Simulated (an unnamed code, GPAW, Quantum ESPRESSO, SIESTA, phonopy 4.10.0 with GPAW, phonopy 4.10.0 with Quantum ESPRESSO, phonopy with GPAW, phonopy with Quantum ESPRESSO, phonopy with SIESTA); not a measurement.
# CsNa (Pm-3m): zone-centre modes from displaced atoms

Is this structure of CsNa (Pm-3m) stable at the zone centre, and do the programs agree?

Main program and level: Quantum ESPRESSO 7.5; DFT LDA, plane waves, GBRV ultrasoft pseudopotentials (first level).

Report form: the programs' logs are mostly left out.

The structure was built from a prototype and need not be the compound's stable phase.

## (1) Set-up

The structure is cubic, space group Pm-3m (No. 221). Conventional cell: a = 4.494 Å, b = 4.494 Å, c = 4.494 Å, α = 90.00°, β = 90.00°, γ = 90.00°. Nearest to Cs lie 8 Na at 3.89 Å. Nearest to Na lie 8 Cs at 3.89 Å. Farther neighbours are not listed.

## (2) A probe with smearing

A cheap run with smearing and empty bands tells whether the crystal has a gap, which sets the smearing width and the k meshes later on.

This step: DFT LDA, scalar-relativistic, plane waves, PAW; PAW set soft_1 (unnamed code).

File input.yaml:

```yaml
crystal:
  lattice:
    - [4.49449, 0.0, 0.0]
    - [0.0, 4.49449, 0.0]
    - [0.0, 0.0, 4.49449]
  atoms:
    - { symbol: Cs, position: [0.0, 0.0, 0.0] }
    - { symbol: Na, position: [0.5, 0.5, 0.5] }
kpoints:
  mp_grid: { grid: [4, 4, 4] }
hamiltonian:
  xc: lda
  pseudopotentials: { kind: paw, paw: { folder: soft_1 }, xc_functional: pbe }
scf:
  occupations: { method: gaussian, width: 0.1 }
output:
  forces: true
  stress: true
  eigenvalues: true
```

On the command line:

```
$ dft run input.yaml --threads 4 --pin off --max-ram 9216MiB --backend cpu --events-out ev --progress --plain --runs-dir out
```

It took 0.4 s on 4 threads of Arm Neoverse V2, shared host; peak memory 0.3 GiB; 1 s of CPU time.

Numbers from this step:

```yaml
pressure: 1.679 GPa
volume_per_atom: 45.40 Å³
gap_on_the_k_mesh: 0 eV
```

No gap opens on this mesh, so smearing is kept; the start stands at 1.7 GPa.

## (3) Relaxing the cell, Quantum ESPRESSO LDA

A level has its own equilibrium cell, which is sought here; levels that aren't relaxed below take the first one's cell. Plane waves with GBRV ultrasoft potentials: the basis doesn't move with the atoms and converges with the cutoff.

This step: DFT LDA, plane waves, GBRV ultrasoft pseudopotentials (Quantum ESPRESSO 7.5).

File relax.py:

```python
import os
import numpy as np
from ase.io import read, write
from ase.calculators.espresso import Espresso, EspressoProfile
from ase.constraints import FixSymmetry
from ase.optimize import BFGS
from ase.filters import FrechetCellFilter

def calculator(label):
    return Espresso(profile=EspressoProfile(command='mpirun -n 4 pw.x -nk 4', pseudo_dir=os.path.abspath('pseudo')), directory=label,
                    pseudopotentials={'Cs': 'Cs.upf', 'Na': 'Na.upf'}, kpts=(10, 10, 10),
                    input_data=dict(ecutwfc=61.0, ecutrho=366.0, occupations='smearing', smearing='fd', degauss=0.00735, conv_thr=1e-10,
                                    mixing_beta=0.7, electron_maxstep=200, tprnfor=True, tstress=True, disk_io='none'))

atoms = read('POSCAR')
atoms.set_constraint(FixSymmetry(atoms, symprec=1e-3))
atoms.calc = calculator('relax')
opt = BFGS(FrechetCellFilter(atoms), trajectory='relax.traj')
if not opt.run(fmax=0.002, steps=80):
    raise RuntimeError('relaxation not converged')
print('cell', atoms.cell.cellpar().round(4), 'volume per atom', round(atoms.get_volume() / len(atoms), 4))
```

File POSCAR:

```
Cs Na
 1.0000000000000000
     4.4944899999999999    0.0000000000000000    0.0000000000000000
     0.0000000000000000    4.4944899999999999    0.0000000000000000
     0.0000000000000000    0.0000000000000000    4.4944899999999999
 Cs  Na 
   1   1
Direct
  0.0000000000000000  0.0000000000000000  0.0000000000000000
  0.5000000000000000  0.5000000000000000  0.5000000000000000
```

On the command line:

```
$ python relax.py
```

Step by step:

```
step  energy less that of the first step (eV)  volume (Å³)
   1                                   0.0000        90.79
   2                                  -0.0112        91.80
   3                                  -0.1315       114.77
   4                                  -0.1337       118.19
   5                                  -0.1337       118.84
```

```
conventional cell, symmetrised  before  after   change
                         a (Å)   4.494  4.916   +9.4 %
                         b (Å)   4.494  4.916   +9.4 %
                         c (Å)   4.494  4.916   +9.4 %
              volume (Å³/atom)   45.40  59.42  +30.9 %
```

Final coordinates:

```
CELL_PARAMETERS angstrom
4.91645 0.00000 0.00000
0.00000 4.91645 0.00000
0.00000 0.00000 4.91645
ATOMIC_POSITIONS crystal
Cs 0.00000 0.00000 0.00000
Na 0.50000 0.50000 0.50000
```

Numbers from this step:

```yaml
volume_per_atom: 59.42 Å³
```

The cutoff is raised for this step, since the stress converges more slowly than the forces and a low one would shrink the cell.

## (4) Displaced cells, Quantum ESPRESSO LDA (own cell)

At the zone centre all cells move alike, so single atoms of the unit cell are moved, by 0.02 Å along the few directions that symmetry leaves unlike.

File forces.py:

```python
import os
import numpy as np
from ase.io import read, write
from ase.calculators.espresso import Espresso, EspressoProfile
from glob import glob

def calculator(label):
    return Espresso(profile=EspressoProfile(command='mpirun -n 4 pw.x -nk 4', pseudo_dir=os.path.abspath('pseudo')), directory=label,
                    pseudopotentials={'Cs': 'Cs.upf', 'Na': 'Na.upf'}, kpts=(10, 10, 10),
                    input_data=dict(ecutwfc=45.0, ecutrho=270.0, occupations='smearing', smearing='fd', degauss=0.00735, conv_thr=1e-10,
                                    mixing_beta=0.7, electron_maxstep=200, tprnfor=True, tstress=False, disk_io='none'))

forces = []
for name in sorted(glob('POSCAR-*')):
    atoms = read(name, format='vasp')
    atoms.calc = calculator(name.replace('POSCAR', 'disp'))
    forces.append(atoms.get_forces())
    print(name, 'energy', round(atoms.get_potential_energy(), 6), 'eV  largest force', round(float(abs(forces[-1]).max()), 5), 'eV/A', flush=True)
np.save('forces.npy', np.array(forces))
```

File POSCAR:

```
Cs Na
 1.0000000000000000
     4.9164494999999988    0.0000000000000000    0.0000000000000000
     0.0000000000000000    4.9164494999999988    0.0000000000000000
     0.0000000000000000    0.0000000000000000    4.9164494999999988
 Cs  Na 
   1   1
Direct
  0.0000000000000000  0.0000000000000000  0.0000000000000000
  0.5000000000000000  0.5000000000000000  0.5000000000000000
```

File displace.py:

```python
import phonopy
from phonopy.interface.calculator import read_crystal_structure, write_supercells_with_displacements

cell, info = read_crystal_structure('POSCAR', interface_mode='vasp')
ph = phonopy.Phonopy(cell, supercell_matrix=[1, 1, 1], primitive_matrix='P')
ph.generate_displacements(distance=0.02)
write_supercells_with_displacements('vasp', ph.supercell, ph.supercells_with_displacements)
ph.save('phonopy_disp.yaml')
print(len(ph.supercells_with_displacements), 'displaced supercells of', len(ph.supercell), 'atoms')
```

On the command line:

```
$ python displace.py
$ python forces.py
```

The largest force component is 0.011 eV/Å. The forces are taken at 45 Ry, well under the cutoff of the relaxation, so they carry a larger basis error.

## (5) Force constants by phonopy, Quantum ESPRESSO LDA (own cell)

Forces over shifts give the constants, symmetry fills in the rest, and the drift of the forces is removed so that the acoustic modes vanish at Γ.

File phonons.py:

```python
import numpy as np
import phonopy

ph = phonopy.load('phonopy_disp.yaml', produce_fc=False, is_nac=False)
f = np.load('forces.npy')
ph.forces = f - f.mean(axis=1, keepdims=True)
ph.produce_force_constants()
ph.symmetrize_force_constants()
ph.run_qpoints([[0, 0, 0]])
print('THz', np.round(ph.qpoints.frequencies[0], 3))
ph.set_irreps([0, 0, 0], degeneracy_tolerance=0.05)
ph.show_irreps()
```

On the command line:

```
$ python phonons.py
```

Worked out from the results:

```yaml
highest_optical_zone_centre_mode_no_lo_to_term: 85.23 cm⁻¹
lowest_optical_zone_centre_mode: 85.23 cm⁻¹
```

No LO-TO term; unit eigenvectors of the mass-weighted matrix. Modes at Γ, with each element's share of the kinetic energy:

```
mode  frequency (cm⁻¹)  symmetry  Cs %  Na %
   1               0.0       T1u    85    15
   2               0.0       T1u    85    15
   3               0.0       T1u    85    15
   4              85.2       T1u    15    85
   5              85.2       T1u    15    85
   6              85.2       T1u    15    85
```

Displacements in mode 6 (85.2 cm⁻¹), the largest set to 1:
```
Cs1  0.00  0.00 -0.17
Na2  0.00  0.00  1.00
```

The lowest optical mode at Γ lies at 85 cm⁻¹.

## (6) The level's own cell, GPAW LDA

A level has its own equilibrium cell, which is sought here; levels that aren't relaxed below take the first one's cell. Plane waves don't move with the atoms and converge with the cutoff; the PAW setups add fixed atomic parts.

This step: DFT LDA, scalar-relativistic, plane waves, GPAW PAW setups (GPAW 26.7.0).

File relax.py:

```python
import os
import numpy as np
from ase.io import read, write
from gpaw import GPAW, PW, FermiDirac
from ase.constraints import FixSymmetry
from ase.optimize import BFGS
from ase.filters import FrechetCellFilter

def calculator(label):
    return GPAW(mode=PW(850), xc='LDA', kpts={'size': (8, 8, 8), 'gamma': True}, occupations=FermiDirac(0.1),
                convergence={'forces': 1e-4, 'density': 1e-7}, maxiter=200, txt=label + '.txt')

atoms = read('POSCAR')
atoms.set_constraint(FixSymmetry(atoms, symprec=1e-3))
atoms.calc = calculator('relax')
opt = BFGS(FrechetCellFilter(atoms), trajectory='relax.traj')
if not opt.run(fmax=0.002, steps=80):
    raise RuntimeError('relaxation not converged')
print('cell', atoms.cell.cellpar().round(4), 'volume per atom', round(atoms.get_volume() / len(atoms), 4))
```

POSCAR is that of step 4.

On the command line:

```
$ mpirun -n 4 gpaw python relax.py
```

The steps of the relaxation:

```
step  energy less that of the first step (eV)  volume (Å³)
   1                                   0.0000       118.84
   2                                   0.0000       118.86
   3                                  -0.0001       119.52
```

```
conventional cell, symmetrised  before  after  change
                         a (Å)   4.916  4.926  +0.2 %
                         b (Å)   4.916  4.926  +0.2 %
                         c (Å)   4.916  4.926  +0.2 %
              volume (Å³/atom)   59.42  59.76  +0.6 %
```

The relaxed structure:

```
CELL_PARAMETERS angstrom
4.92583 0.00000 0.00000
0.00000 4.92583 0.00000
0.00000 0.00000 4.92583
ATOMIC_POSITIONS crystal
Cs 0.00000 0.00000 0.00000
Na 0.50000 0.50000 0.50000
```

Numbers from this step:

```yaml
volume_per_atom: 59.76 Å³
```

Its volume is 0.6 % above that of the first level. The cutoff is raised for this step, since the stress converges more slowly than the forces and a low one would shrink the cell.

## (7) Forces on displaced atoms, GPAW LDA (own cell)

File forces.py:

```python
import os
import numpy as np
from ase.io import read, write
from gpaw import GPAW, PW, FermiDirac
from glob import glob
from ase.parallel import parprint, world

def calculator(label):
    return GPAW(mode=PW(650), xc='LDA', kpts={'size': (8, 8, 8), 'gamma': True}, occupations=FermiDirac(0.1),
                convergence={'forces': 1e-4, 'density': 1e-7}, maxiter=200, txt=label + '.txt')

forces = []
for name in sorted(glob('POSCAR-*')):
    atoms = read(name, format='vasp')
    atoms.calc = calculator(name.replace('POSCAR', 'disp'))
    forces.append(atoms.get_forces())
    parprint(name, 'energy', round(atoms.get_potential_energy(), 6), 'eV  largest force', round(float(abs(forces[-1]).max()), 5), 'eV/A', flush=True)
if world.rank == 0:
    np.save('forces.npy', np.array(forces))
```

File POSCAR:

```
Cs Na
 1.0000000000000000
     4.9258278999999989    0.0000000000000000    0.0000000000000000
     0.0000000000000000    4.9258278999999989    0.0000000000000000
     0.0000000000000000    0.0000000000000000    4.9258278999999989
 Cs  Na 
   1   1
Direct
  0.0000000000000000  0.0000000000000000  0.0000000000000000
  0.5000000000000000  0.5000000000000000  0.5000000000000000
```

displace.py is that of step 4.

On the command line:

```
$ python displace.py
$ mpirun -n 4 gpaw python forces.py
```

Numbers from this step:

| Quantity | Value |
| --- | --- |
| net force left over, by displaced cell | 0, 0 eV/Å |

The largest force component is 0.010 eV/Å. The forces are taken at 650 eV, well under the cutoff of the relaxation, so they carry a larger basis error.

## (8) Force constants by phonopy, GPAW LDA (own cell)

phonons.py is that of step 5.

On the command line:

```
$ python phonons.py
```

Worked out from the results:

| Property | Result |
| --- | --- |
| highest optical zone-centre mode (no LO-TO term) | 84.93 cm⁻¹ |
| lowest optical zone-centre mode | 84.93 cm⁻¹ |

No LO-TO term; unit eigenvectors of the mass-weighted matrix. The modes at Γ (shares of kinetic energy by element, %):

```
mode  frequency (cm⁻¹)  symmetry  Cs %  Na %
   1               0.0       T1u    85    15
   2               0.0       T1u    85    15
   3               0.0       T1u    85    15
   4              84.9       T1u    15    85
   5              84.9       T1u    15    85
   6              84.9       T1u    15    85
```

The highest optical mode goes from 85.2 cm⁻¹ in the first level to 84.9 cm⁻¹, in a cell 0.6 % larger.

## (9) The two compared: Quantum ESPRESSO LDA GBRV ultrasoft 45 (own cell) and GPAW LDA 650 (own cell)

Modes are matched by rank at each shared wavevector, so modes of unlike symmetry can be paired where their order differs.

Worked out from the results:

* root-mean-square difference: 0.3 cm⁻¹
* largest difference: 0.3 cm⁻¹

Mode numbers are those of the first run; the acoustic modes at Γ are left out. Frequencies side by side, by row:

```
q (reciprocal lattice)  mode  Quantum ESPRESSO LDA GBRV ultrasoft 45 (own cell) (cm⁻¹)  GPAW LDA 650 (own cell) (cm⁻¹)
                 0 0 0     4                                                     85.23                           84.93
                 0 0 0     5                                                     85.23                           84.93
                 0 0 0     6                                                     85.23                           84.93
```

The largest difference on the solved modes is 0.30 cm⁻¹, 0.35 % of the first level's highest frequency.

## (10) Relaxing the cell, SIESTA LDA TZP

A level has its own equilibrium cell, which is sought here; levels that aren't relaxed below take the first one's cell. Strictly confined atomic orbitals (TZP) keep the basis small; forces then carry an error of the basis and a ripple from the real-space grid.

This step: DFT LDA, numerical atomic orbitals (TZP), PseudoDojo norm-conserving pseudopotentials converted to PSML (SIESTA 5.4.2).

File relax.py:

```python
import os
import numpy as np
from ase.io import read, write
from ase.units import Rydberg
from ase.calculators.siesta import Siesta
from ase.calculators.siesta.parameters import Species
from ase.constraints import FixSymmetry
from ase.optimize import BFGS
from ase.filters import FrechetCellFilter

def calculator(label):
    return Siesta(label='siesta', directory=label, command='mpirun -n 4 siesta < PREFIX.fdf > PREFIX.out', xc='PW92', basis_set='TZP',
                  energy_shift=0.01 * Rydberg, mesh_cutoff=800 * Rydberg, spin='non-polarized', pseudo_path=os.path.abspath('pseudo'), symlink_pseudos=True,
                  species=[Species(symbol=e, basis_set='TZP', pseudopotential=e + '.psml') for e in ['Cs', 'Na']],
                  fdf_arguments={'kgrid.MonkhorstPack': ['8 0 0 0.0', '0 8 0 0.0', '0 0 8 0.0'], 'SCF.DM.Tolerance': 1e-6, 'MaxSCFIterations': 200, 'SCF.MustConverge': True,
                                 'ElectronicTemperature': '0.1 eV', 'SCF.Mixer.Weight': 0.2, 'SCF.Mixer.History': 8, 'Diag.ParallelOverK': True,
                                 'Grid.CellSampling': ['0.5 0.5 0.0', '0.5 0.0 0.5', '0.0 0.5 0.5']})

atoms = read('POSCAR')
atoms.set_constraint(FixSymmetry(atoms, symprec=1e-3))
atoms.calc = calculator('relax')
opt = BFGS(FrechetCellFilter(atoms), trajectory='relax.traj')
if not opt.run(fmax=0.002, steps=80):
    raise RuntimeError('relaxation not converged')
print('cell', atoms.cell.cellpar().round(4), 'volume per atom', round(atoms.get_volume() / len(atoms), 4))
```

File POSCAR:

```
Cs Na
 1.0000000000000000
     4.9164494999999988    0.0000000000000000    0.0000000000000000
     0.0000000000000000    4.9164494999999988    0.0000000000000000
     0.0000000000000000    0.0000000000000000    4.9164494999999988
 Cs  Na 
   1   1
Direct
  0.0000000000000000  0.0000000000000000  0.0000000000000000
  0.5000000000000000  0.5000000000000000  0.5000000000000000
```

On the command line:

```
$ python relax.py
```

Relaxation path:

```
step  energy less that of the first step (eV)  volume (Å³)
   1                                   0.0000       118.84
   2                                  -0.0001       118.94
   3                                  -0.0010       121.73
   4                                  -0.0010       122.11
```

```
conventional cell, symmetrised  before  after  change
                         a (Å)   4.916  4.961  +0.9 %
                         b (Å)   4.916  4.961  +0.9 %
                         c (Å)   4.916  4.961  +0.9 %
              volume (Å³/atom)   59.42  61.05  +2.7 %
```

The relaxed structure:

```cif
data_structure
_symmetry_space_group_name_H-M 'P 1'
_symmetry_Int_Tables_number 1
_cell_length_a 4.9611
_cell_length_b 4.9611
_cell_length_c 4.9611
_cell_angle_alpha 90.000
_cell_angle_beta 90.000
_cell_angle_gamma 90.000
_cell_volume 122.11
loop_
_atom_site_label
_atom_site_type_symbol
_atom_site_fract_x
_atom_site_fract_y
_atom_site_fract_z
_atom_site_occupancy
Cs1 Cs 0.00000 0.00000 0.00000 1
Na2 Na 0.50000 0.50000 0.50000 1
```

Numbers from this step:

```yaml
volume_per_atom: 61.05 Å³
```

Its volume is 2.7 % above that of the first level.

## (11) Forces on displaced atoms, SIESTA LDA TZP (own cell)

File forces.py:

```python
import os
import numpy as np
from ase.io import read, write
from ase.units import Rydberg
from ase.calculators.siesta import Siesta
from ase.calculators.siesta.parameters import Species
from glob import glob

def calculator(label):
    return Siesta(label='siesta', directory=label, command='mpirun -n 4 siesta < PREFIX.fdf > PREFIX.out', xc='PW92', basis_set='TZP',
                  energy_shift=0.01 * Rydberg, mesh_cutoff=800 * Rydberg, spin='non-polarized', pseudo_path=os.path.abspath('pseudo'), symlink_pseudos=True,
                  species=[Species(symbol=e, basis_set='TZP', pseudopotential=e + '.psml') for e in ['Cs', 'Na']],
                  fdf_arguments={'kgrid.MonkhorstPack': ['8 0 0 0.0', '0 8 0 0.0', '0 0 8 0.0'], 'SCF.DM.Tolerance': 1e-6, 'MaxSCFIterations': 200, 'SCF.MustConverge': True,
                                 'ElectronicTemperature': '0.1 eV', 'SCF.Mixer.Weight': 0.2, 'SCF.Mixer.History': 8, 'Diag.ParallelOverK': True,
                                 'Grid.CellSampling': ['0.5 0.5 0.0', '0.5 0.0 0.5', '0.0 0.5 0.5']})

forces = []
for name in sorted(glob('POSCAR-*')):
    atoms = read(name, format='vasp')
    atoms.calc = calculator(name.replace('POSCAR', 'disp'))
    forces.append(atoms.get_forces())
    print(name, 'energy', round(atoms.get_potential_energy(), 6), 'eV  largest force', round(float(abs(forces[-1]).max()), 5), 'eV/A', flush=True)
np.save('forces.npy', np.array(forces))
```

File POSCAR:

```
Cs Na
 1.0000000000000000
     4.9611067000000002    0.0000000000000000    0.0000000000000000
     0.0000000000000000    4.9611067000000002    0.0000000000000000
     0.0000000000000000    0.0000000000000000    4.9611067000000002
 Cs  Na 
   1   1
Direct
  0.0000000000000000  0.0000000000000000  0.0000000000000000
  0.5000000000000000  0.5000000000000000  0.5000000000000000
```

displace.py is that of step 7.

On the command line:

```
$ python displace.py
$ python forces.py
```

Worked out from the results:

| Quantity | Value |
| --- | --- |
| net force left over, by displaced cell | 0, 9.00e-5 eV/Å |

The largest force component is 0.013 eV/Å.

(Continued in part 2 of 2.)

[Host names and launcher messages were left out of these logs when they were recorded.]

[Logs are printed without paths, hosts, clocks, repeated set-up lines and the standing remarks that a program may print on its own settings, such as how far it seeks lower states.]

[Hosts, paths, dates, database ids (printed as entryN), source tags and the programs' standing remarks are cut or masked in the printed files.]
